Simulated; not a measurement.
## Y on Al(111): change of the work function

How does Y on the fcc site change the work function of Al(111) as the layer fills?

Method: plane-wave DFT, LDA, built-in PAW, in the first sound run; inputs show where later runs differ.

### 1. Starting point

The cell holds 4 atoms: 4 Al. Its edges and angles: a = 2.864 Å, b = 2.864 Å, c = 25.015 Å, α = 90.0°, β = 90.0°, γ = 60.0°. Vacuum lies along c.

As a file:

```cif
data_structure
_symmetry_space_group_name_H-M 'P 1'
_symmetry_Int_Tables_number 1
_cell_length_a 2.8638
_cell_length_b 2.8638
_cell_length_c 25.0148
_cell_angle_alpha 90.000
_cell_angle_beta 90.000
_cell_angle_gamma 60.000
_cell_volume 177.67
loop_
_atom_site_label
_atom_site_type_symbol
_atom_site_fract_x
_atom_site_fract_y
_atom_site_fract_z
_atom_site_occupancy
Al1 Al 0.00000 0.00000 0.35979 1
Al2 Al 0.33333 0.33333 0.45326 1
Al3 Al 0.66667 0.66667 0.54674 1
Al4 Al 0.00000 0.00000 0.64021 1
```

### 2. The clean slab

The bare slab comes first, as the zero from which every change is counted. The two lowest layers are held at bulk places and the upper ones relax. The dipole correction removes the false field that a one-sided slab makes across the periodic vacuum, so each face gets a flat vacuum level of its own.

The input, input.yaml:

```yaml
crystal:
  lattice:
    - [2.8637824638, 0.0, 0.0]
    - [1.4318912319, 2.4801083646, 0.0]
    - [0.0, 0.0, 25.0148057707]
  atoms:
    - { symbol: Al, position: [0.0, 0.0, 0.3597869231] }
    - { symbol: Al, position: [0.3333333333, 0.3333333333, 0.4532623077] }
    - { symbol: Al, position: [0.6666666667, 0.6666666667, 0.5467376923] }
    - { symbol: Al, position: [0.0, 0.0, 0.6402130769] }
kpoints:
  mp_grid: { grid: [12, 12, 1] }
hamiltonian:
  xc: lda
scf:
  occupations: { method: fermi_dirac, width: 0.1 }
  convergence: { dr2_threshold: 1.0e-08 }
efield:
  axis: 3
  dipole_correction: true
  ramp_position: 0.97
  ramp_width: 0.06
relax:
  f_tol: 0.02
  max_steps: 60
  constraints: [{ sites: [0, 1] }]
output:
  write_potential: true
  write_density: true
  volumetric_format: npy
```

On the command line:

```bash
> dft run input.yaml --threads 4 --pin off --max-ram 6144MiB --backend cpu --events-out ev --progress --plain --runs-dir out
```

Numbers of over 12 decimals in the logs are rounded to 6 here.

The program printed:

```text
Engine: dft, aarch64-unknown-linux-gnu
Pseudopotentials: kind: paw
Pseudopotential: Al, paw, valence charge 3, recommended cutoff 420 eV (normal), Al.paw
Functional definition: SPW92
  exchange = slater_x
  correlation = pw_c
Crystal: 4 atoms, lattice volume = 177.667 Å³
Basis set: ecut = 420 eV, 3467 PW (Γ)
Bands: 10, of which v1, the nominal top of the filled ones, is band 6 counted from 1 (5 counted from 0)
Symmetry: 6 space group operations
k-points: 19 of 144 (time reversal used)
Non-local potential: Al, projectors of the file, l = 0: 2, l = 1: 2, l = 2: 1
PAW form: soft (Blöchl's): semilocal exchange-correlation on the pseudo side does not see the compensation charge
PAW frozen core: Al, regenerated for the run's functional, and the local potential with it (the file was generated under x = pbe(κ = 0.804, μ = 0.219515), c = pbe(β = 0.066725))
PAW one-centre angular grid: Al, 110 points (default); XC on 64 Gauss nodes
Initial density: superposition of atomic densities (neutral atoms: chi_scale 0, normalization atom), corrected by the library's trained network
Initial wavefunctions: pseudopotential atomic-orbital guess
Functional: x = slater, c = lda
SCF iter   1: F=—  HF=-2050.607389 eV  |F-HF|=—  |Δ(HF+E_count)|=         —  Δρ=2.49e-3  dr2=6.89e-2  ethr=1.77e-3  p=-0.000 e·Å  D=-1.79e-14 V/Å  ΔV_dip=0.00 eV  dr2_dipole=1.80e-6  V_vac-E_F(+/−)=4.16/4.16 eV  ⟨swp⟩=8.5  Hψ=1749  notcnv=0
efield: sawtooth ramp at fractional position 0.9700 (set: `efield.ramp_position`, or a place that a band, a saddle search or an elastic batch's reference lends), width 0.0600; the density the first Hamiltonian is built on has a dipole p = -0.000 e·Å; the dipole correction subtracts the counter field D = -1.79e-14 V/Å, which shifts the + side's vacuum level by +0.00 eV against the − side's; the planar-averaged density in the ramp window peaks in size at 6.8e-6 e/Å³
preconditioner: auto → LDOS  [metal: Δε(μ)=0.060 eV  Ē_g=6.469 eV  σ=0.100 eV  W_gap=0.15  n_scr=12 (ndim 8)  ℏωp=9.7 eV  f_vac=0.517  D(μ)=1.95/eV (n_scr^D=10)  β→1.0]
SCF iter   2: F=—  HF=-2050.600385 eV  |F-HF|=—  |Δ(HF+E_count)|=   7.00e-3  Δρ=5.62e-4  dr2=7.73e-4  ethr=5.74e-4  p=-0.000 e·Å  D=-2.31e-5 V/Å  ΔV_dip=0.00 eV  dr2_dipole=1.42e-6  V_vac-E_F(+/−)=4.23/4.22 eV  ⟨swp⟩=1.4  Hψ=364  notcnv=0
SCF iter   3: F=—  HF=-2050.600698 eV  |F-HF|=—  |Δ(HF+E_count)|=   3.14e-4  Δρ=1.75e-4  dr2=2.40e-4  ethr=6.45e-6  p=-0.000 e·Å  D=-9.17e-6 V/Å  ΔV_dip=0.00 eV  dr2_dipole=4.43e-11  V_vac-E_F(+/−)=4.22/4.22 eV  ⟨swp⟩=2.3  Hψ=351  notcnv=0
SCF iter   4: F=—  HF=-2050.600684 eV  |F-HF|=—  |Δ(HF+E_count)|=   1.39e-5  Δρ=4.01e-5  dr2=1.09e-5  ethr=2.00e-6  p=-0.000 e·Å  D=-3.62e-6 V/Å  ΔV_dip=0.00 eV  dr2_dipole=1.95e-9  V_vac-E_F(+/−)=4.22/4.22 eV  ⟨swp⟩=2.4  Hψ=307  notcnv=0
SCF iter   5: F=—  HF=-2050.600684 eV  |F-HF|=—  |Δ(HF+E_count)|=   3.15e-7  Δρ=1.22e-5  dr2=4.23e-7  ethr=9.06e-8  p=-0.000 e·Å  D=-1.57e-6 V/Å  ΔV_dip=0.00 eV  dr2_dipole=2.82e-11  V_vac-E_F(+/−)=4.22/4.22 eV  ⟨swp⟩=2.4  Hψ=305  notcnv=0
SCF iter   6: F=—  HF=-2050.600684 eV  |F-HF|=—  |Δ(HF+E_count)|=   3.86e-7  Δρ=2.59e-6  dr2=3.20e-8  ethr=3.52e-9  p=-0.000 e·Å  D=-7.08e-7 V/Å  ΔV_dip=0.00 eV  dr2_dipole=4.45e-12  V_vac-E_F(+/−)=4.22/4.22 eV  ⟨swp⟩=2.7  Hψ=326  notcnv=0
SCF iter   7: F=-2050.600684 eV  HF=-2050.600684 eV  |F-HF|=1.90e-10  |Δ(HF+E_count)|=   2.38e-8  Δρ=4.55e-7  dr2=1.01e-9  ethr=8.33e-11  p=-0.000 e·Å  D=-9.54e-8 V/Å  ΔV_dip=0.00 eV  dr2_dipole=8.59e-13  V_vac-E_F(+/−)=4.22/4.22 eV  ⟨swp⟩=9.1  Hψ=1256  notcnv=0
SCF 1 converged in 7 iterations: F = -2050.600684 eV  dr2 = 1.01e-9
  greatest PAW one-centre occupation: 0.474 electrons in one spin orbital (limit 2), on the Al atom at site 3 (counted from 0), in its partial waves of l = 0
relax step   1: F+E_penalty+E_count = -2050.60068363 eV  Δ(F+E_penalty+E_count) = +0.000e0 eV  max|allowed force component| = 1.360e-1 eV/Å  Δτ_max = 0.0000 Å  (7 SCF iters, accepted)
Initial density: handed on by an earlier stage of this run
Initial wavefunctions: those handed on with the density
iter 1 solved again at ethr=1.70e-3 eV; its pass at ethr=3.10e-3 eV (dr2=2.04e-1 eV) is discarded
SCF iter   1: F=—  HF=-2050.642803 eV  |F-HF|=—  |Δ(HF+E_count)|=         —  Δρ=3.40e-3  dr2=2.07e-1  ethr=1.70e-3  p=-0.000 e·Å  D=-9.72e-8 V/Å  ΔV_dip=0.00 eV  dr2_dipole=1.24e-2  V_vac-E_F(+/−)=4.24/4.24 eV  ⟨swp⟩=1.0  Hψ=1496  notcnv=0
efield: sawtooth ramp at fractional position 0.9700 (set: `efield.ramp_position`, or a place that a band, a saddle search or an elastic batch's reference lends), width 0.0600; the density the first Hamiltonian is built on has a dipole p = -0.000 e·Å; the dipole correction subtracts the counter field D = -9.72e-8 V/Å, which shifts the + side's vacuum level by +0.00 eV against the − side's; the planar-averaged density in the ramp window peaks in size at 1.5e-7 e/Å³
preconditioner: auto → LDOS  [metal: Δε(μ)=0.112 eV  Ē_g=6.565 eV  σ=0.100 eV  W_gap=0.26  n_scr=12 (ndim 8)  ℏωp=9.7 eV  f_vac=0.528  D(μ)=1.78/eV (n_scr^D=10)  β→1.0]
SCF iter   2: F=—  HF=-2050.622200 eV  |F-HF|=—  |Δ(HF+E_count)|=   2.06e-2  Δρ=1.02e-3  dr2=8.23e-3  ethr=1.70e-3  p=0.001 e·Å  D=6.92e-4 V/Å  ΔV_dip=-0.02 eV  dr2_dipole=1.74e-3  V_vac-E_F(+/−)=4.15/4.16 eV  ⟨swp⟩=1.9  Hψ=243  notcnv=0
SCF iter   3: F=—  HF=-2050.622314 eV  |F-HF|=—  |Δ(HF+E_count)|=   1.15e-4  Δρ=3.41e-4  dr2=1.12e-3  ethr=6.86e-5  p=-0.000 e·Å  D=-4.28e-4 V/Å  ΔV_dip=0.01 eV  dr2_dipole=7.15e-5  V_vac-E_F(+/−)=4.15/4.14 eV  ⟨swp⟩=2.6  Hψ=305  notcnv=0
SCF iter   4: F=—  HF=-2050.622243 eV  |F-HF|=—  |Δ(HF+E_count)|=   7.09e-5  Δρ=6.69e-5  dr2=2.48e-5  ethr=9.36e-6  p=-0.000 e·Å  D=-3.86e-4 V/Å  ΔV_dip=0.01 eV  dr2_dipole=1.11e-6  V_vac-E_F(+/−)=4.15/4.14 eV  ⟨swp⟩=2.5  Hψ=321  notcnv=0
SCF iter   5: F=—  HF=-2050.622240 eV  |F-HF|=—  |Δ(HF+E_count)|=   2.98e-6  Δρ=2.17e-5  dr2=1.42e-6  ethr=2.07e-7  p=-0.001 e·Å  D=-5.97e-4 V/Å  ΔV_dip=0.01 eV  dr2_dipole=2.55e-7  V_vac-E_F(+/−)=4.15/4.14 eV  ⟨swp⟩=2.4  Hψ=326  notcnv=0
SCF iter   6: F=—  HF=-2050.622241 eV  |F-HF|=—  |Δ(HF+E_count)|=   2.82e-7  Δρ=5.39e-6  dr2=2.37e-7  ethr=1.18e-8  p=-0.001 e·Å  D=-7.17e-4 V/Å  ΔV_dip=0.02 eV  dr2_dipole=2.13e-8  V_vac-E_F(+/−)=4.15/4.13 eV  ⟨swp⟩=2.4  Hψ=314  notcnv=0
SCF iter   7: F=—  HF=-2050.622241 eV  |F-HF|=—  |Δ(HF+E_count)|=   2.44e-8  Δρ=1.24e-6  dr2=1.32e-8  ethr=1.97e-9  p=-0.001 e·Å  D=-7.46e-4 V/Å  ΔV_dip=0.02 eV  dr2_dipole=2.09e-10  V_vac-E_F(+/−)=4.15/4.13 eV  ⟨swp⟩=2.1  Hψ=260  notcnv=0
SCF iter   8: F=-2050.622241 eV  HF=-2050.622241 eV  |F-HF|=1.83e-10  |Δ(HF+E_count)|=   3.49e-9  Δρ=2.80e-7  dr2=5.08e-10  ethr=8.33e-11  p=-0.001 e·Å  D=-7.59e-4 V/Å  ΔV_dip=0.02 eV  dr2_dipole=1.63e-10  V_vac-E_F(+/−)=4.15/4.13 eV  ⟨swp⟩=9.0  Hψ=1227  notcnv=0
SCF 2 converged in 8 iterations: F = -2050.622241 eV  dr2 = 5.08e-10
  greatest PAW one-centre occupation: 0.474 electrons in one spin orbital (limit 2), on the Al atom at site 0 (counted from 0), in its partial waves of l = 0
relax step   2: F+E_penalty+E_count = -2050.62224072 eV  Δ(F+E_penalty+E_count) = -2.156e-2 eV  max|allowed force component| = 5.793e-2 eV/Å  Δτ_max = 0.1919 Å  (8 SCF iters, accepted)
SCF iter   1: F=—  HF=-2050.622820 eV  |F-HF|=—  |Δ(HF+E_count)|=         —  Δρ=3.46e-4  dr2=2.71e-3  ethr=1.15e-4  p=-0.001 e·Å  D=-7.59e-4 V/Å  ΔV_dip=0.02 eV  dr2_dipole=4.02e-4  V_vac-E_F(+/−)=4.15/4.13 eV  ⟨swp⟩=2.1  Hψ=678  notcnv=0
efield: sawtooth ramp at fractional position 0.9700 (set: `efield.ramp_position`, or a place that a band, a saddle search or an elastic batch's reference lends), width 0.0600; the density the first Hamiltonian is built on has a dipole p = -0.001 e·Å; the dipole correction subtracts the counter field D = -7.59e-4 V/Å, which shifts the + side's vacuum level by +0.02 eV against the − side's; the planar-averaged density in the ramp window peaks in size at 2.0e-7 e/Å³
preconditioner: auto → LDOS  [metal: Δε(μ)=0.068 eV  Ē_g=6.514 eV  σ=0.100 eV  W_gap=0.17  n_scr=12 (ndim 8)  ℏωp=9.7 eV  f_vac=0.523  D(μ)=1.86/eV (n_scr^D=10)  β→1.0]
SCF iter   2: F=—  HF=-2050.622600 eV  |F-HF|=—  |Δ(HF+E_count)|=   2.20e-4  Δρ=1.52e-4  dr2=1.25e-4  ethr=2.26e-5  p=-0.001 e·Å  D=-7.75e-4 V/Å  ΔV_dip=0.02 eV  dr2_dipole=8.08e-6  V_vac-E_F(+/−)=4.16/4.14 eV  ⟨swp⟩=1.3  Hψ=349  notcnv=0
SCF iter   3: F=—  HF=-2050.622580 eV  |F-HF|=—  |Δ(HF+E_count)|=   1.99e-5  Δρ=6.20e-5  dr2=3.43e-5  ethr=1.05e-6  p=-0.001 e·Å  D=-8.21e-4 V/Å  ΔV_dip=0.02 eV  dr2_dipole=1.60e-6  V_vac-E_F(+/−)=4.16/4.14 eV  ⟨swp⟩=3.1  Hψ=400  notcnv=0
SCF iter   4: F=—  HF=-2050.622579 eV  |F-HF|=—  |Δ(HF+E_count)|=   1.66e-6  Δρ=2.64e-5  dr2=7.04e-6  ethr=2.86e-7  p=-0.001 e·Å  D=-8.17e-4 V/Å  ΔV_dip=0.02 eV  dr2_dipole=1.98e-7  V_vac-E_F(+/−)=4.16/4.14 eV  ⟨swp⟩=1.3  Hψ=215  notcnv=0
SCF iter   5: F=—  HF=-2050.622580 eV  |F-HF|=—  |Δ(HF+E_count)|=   1.52e-6  Δρ=4.08e-6  dr2=1.84e-7  ethr=5.87e-8  p=-0.001 e·Å  D=-8.11e-4 V/Å  ΔV_dip=0.02 eV  dr2_dipole=6.70e-9  V_vac-E_F(+/−)=4.16/4.14 eV  ⟨swp⟩=2.2  Hψ=262  notcnv=0
SCF iter   6: F=-2050.622580 eV  HF=-2050.622580 eV  |F-HF|=2.04e-10  |Δ(HF+E_count)|=   1.04e-7  Δρ=6.02e-7  dr2=3.21e-9  ethr=8.33e-11  p=-0.001 e·Å  D=-8.09e-4 V/Å  ΔV_dip=0.02 eV  dr2_dipole=9.74e-11  V_vac-E_F(+/−)=4.16/4.14 eV  ⟨swp⟩=8.3  Hψ=1447  notcnv=0
SCF 3 converged in 6 iterations: F = -2050.622580 eV  dr2 = 3.21e-9
relax step   3: F+E_penalty+E_count = -2050.62258030 eV  Δ(F+E_penalty+E_count) = -3.396e-4 eV  max|allowed force component| = 1.116e-2 eV/Å  Δτ_max = 0.0157 Å  (6 SCF iters, accepted)
NSCF: frozen V_eff on 19 k-points
the band table was solved once a step of the walk had ended and its energy, with any forces and stress, was formed, with the checks that follow a solve (1955 applications of the Hamiltonian). They found nothing against the state; the energy, forces and stress were not computed again (output.eigenvalues in the input reference)
WARN: The output density's exchange-correlation potential varies sharply where the density is thin. Do not read a vacuum level from v_tot or v_xc, or from such a field of the output density. On a cell that repeats whose density bears no net charge and no dipole along the vacuum's axis use v_es (v_loc + v_h of the components); under efield.dipole_correction with no amplitude use v_es + v_field, which holds any externa [...]
SCF converged after 6 iterations
Free energy (F): -2050.622580 eV
Harris-Foulkes:  -2050.622580 eV  (|F-HF|=2.04e-10)
Internal energy: -2050.561707 eV  (E = F + TS)
E sigma→0 (E₀):  -2050.592144 eV
Entropy (-TS):   -0.060873 eV (-15.218 meV/atom)
Fermi energy:    0.321404 eV
Dipole field:    D = -0.000823 V/Å  (p = -0.000809 e·Å, saw-weighted, corrected)
Work function:   Φ+ = 4.1580 eV   Φ− = 4.1374 eV
Levels:          The Fermi level and band energies are counted from a zero that moves with the ramp; work functions are not
--- Per-component energies (eV) ---
  E_band       = -46.773113
  E_kinetic    = 88.693634
  E_local      = -3080.249430  (includes V_loc(G=0)·N_el)
  E_nonlocal   = 44.365160
  E_hartree    = 1515.505644
  E_xc         = -155.453281
  E_vxc        = -114.715961  (∫ρ·V_xc dr)
  E_paw        = -1772.919236  (= ΣΔE_a)
  E_vpaw       = -15.878791  (= ΣTr[D̂ρ^β])
  E_aug_tail   = -0.000016  (compensation charges beyond the density's cutoff)
  E_efield     = 0.000000  (sawtooth field / dipole correction)
  E_vefield    = -0.000728  (∫n·V_field dr)
  E_ewald      = 1309.272953
  E_core_change = 0.222866  (= ΣΔE_core)
  E_smearing   = -0.060873  (= −TS)
  E_closure    = -0.000000  (closes the sum)
  Σ components = -2050.622580   (vs F -2050.622580, Δ=0.00e0)
--- Forces (eV/Å), atoms counted from 1 ---
  atom   1  Al     0.00000000     0.00000000     0.17167577
  atom   2  Al    -0.00000000     0.00000000    -0.16659097
  atom   3  Al     0.00000000     0.00000000    -0.01115562
  atom   4  Al     0.00000000    -0.00000000     0.00593367
  max |Σ_I F_I| component: 1.37e-4 eV/Å
--- Band table (eV; the first three rows and the last of 19) ---
  k-point 0: bands = ["-10.5915", "-9.4205", "-7.7942", "-5.4241", "-2.9770", "0.0008", "2.4988", "3.9653", "4.4342", "5.4229"]
  k-point 1: bands = ["-10.4252", "-9.2552", "-7.6302", "-5.2604", "-2.8216", "0.1559", "2.6538", "4.1272", "4.6004", "5.5822"]
  k-point 2: bands = ["-9.9278", "-8.7606", "-7.1397", "-4.7712", "-2.3558", "0.6140", "3.0948", "4.5709", "5.0588", "5.3832"]
  k-point 18: bands = ["-2.8820", "-2.8253", "-2.8228", "-1.8311", "-1.7776", "-1.7075", "-0.3506", "-0.3472", "0.5869", "2.1916"]
--- Relaxed structure (3 steps of the walk, 3 accepted, 0 SCFs on fresh bases) ---
  F+E_penalty+E_count = -2050.62258030 eV   max|allowed force component| = 1.116e-2 eV/Å
  atoms:
    - { symbol: Al, position: [0.0, 0.0, 0.3597869231] }
    - { symbol: Al, position: [0.333333, 0.333333, 0.453262] }
    - { symbol: Al, position: [0.666667, 0.666667, 0.542200] }
    - { symbol: Al, position: [0, 0, 0.632965] }
```

Elapsed: 2.3 s, on 4 threads of Arm Neoverse V2, shared host; peak memory 0.36 GiB.

Step by step:

```csv
step,energy less that of the first step (eV),largest force component (eV/Å)
1,0.0000,0.1360
2,-0.0216,0.0579
3,-0.0219,0.0112
```

Forces are held to the 6 operations that the run works with; a distortion that breaks them can't arise in this run.

The atoms that moved most (Å):

```csv
atom,dx,dy,dz,length
Al4,0.000,0.000,-0.181,0.181
Al3,0.000,0.000,-0.114,0.114
```

The relaxed structure:

```cif
data_structure
_symmetry_space_group_name_H-M 'P 1'
_symmetry_Int_Tables_number 1
_cell_length_a 2.8638
_cell_length_b 2.8638
_cell_length_c 25.0148
_cell_angle_alpha 90.000
_cell_angle_beta 90.000
_cell_angle_gamma 60.000
_cell_volume 177.67
loop_
_atom_site_label
_atom_site_type_symbol
_atom_site_fract_x
_atom_site_fract_y
_atom_site_fract_z
_atom_site_occupancy
Al1 Al 0.00000 0.00000 0.35979 1
Al2 Al 0.33333 0.33333 0.45326 1
Al3 Al 0.66667 0.66667 0.54220 1
Al4 Al 0.00000 0.00000 0.63296 1
```

This step gave:

```
energy at zero smearing        : -2050.5921 eV
work function, upper face      : 4.158 eV
work function, lower face      : 4.137 eV
dipole along the normal        : -8.09e-4 e·Å
step between the vacuum levels : 0.02060 eV
```

Running mean over 2.338 Å of the planar mean; the ramp of the sawtooth is left out. Table of electron's electrostatic potential energy less the Fermi level by z:

```csv
z (Å),electron's electrostatic potential energy less the Fermi level (eV)
3.5,4.14
4.0,4.14
4.5,4.14
5.0,4.13
5.5,4.11
6.0,4.04
6.5,3.81
7.0,3.03
7.5,1.09
8.0,-1.31
8.5,-3.45
9.0,-4.37
9.5,-4.51
10.0,-4.53
10.5,-4.55
11.0,-4.57
11.5,-4.69
12.0,-4.96
12.5,-5.02
13.0,-4.93
13.5,-4.68
14.0,-4.75
14.5,-4.83
15.0,-4.80
15.5,-4.64
16.0,-4.22
16.5,-2.82
17.0,-0.500
17.5,1.87
18.0,3.41
18.5,3.94
19.0,4.09
19.5,4.14
20.0,4.15
20.5,4.16
21.0,4.16
21.5,4.16
```

The relaxation took 3 steps and lowered the energy by 0.022 eV; the largest force on the free atoms ends at 0.011 eV/Å.

The work function of the upper face is 4.16 eV.

(Continued in part 2 of 5.)

[Logs are printed without paths, hosts, clocks, repeated set-up lines and the standing remarks that a program may print on its own settings, such as how far it seeks lower states.]

[Hosts, paths, dates, database ids (printed as entryN), source tags and the programs' standing remarks are cut or masked in the printed files.]

[Maps of the electrostatic potential energy from the program leave out the sawtooth potential of an applied field or a dipole correction, so their vacuum need not be flat; planar profiles and work functions include it.]
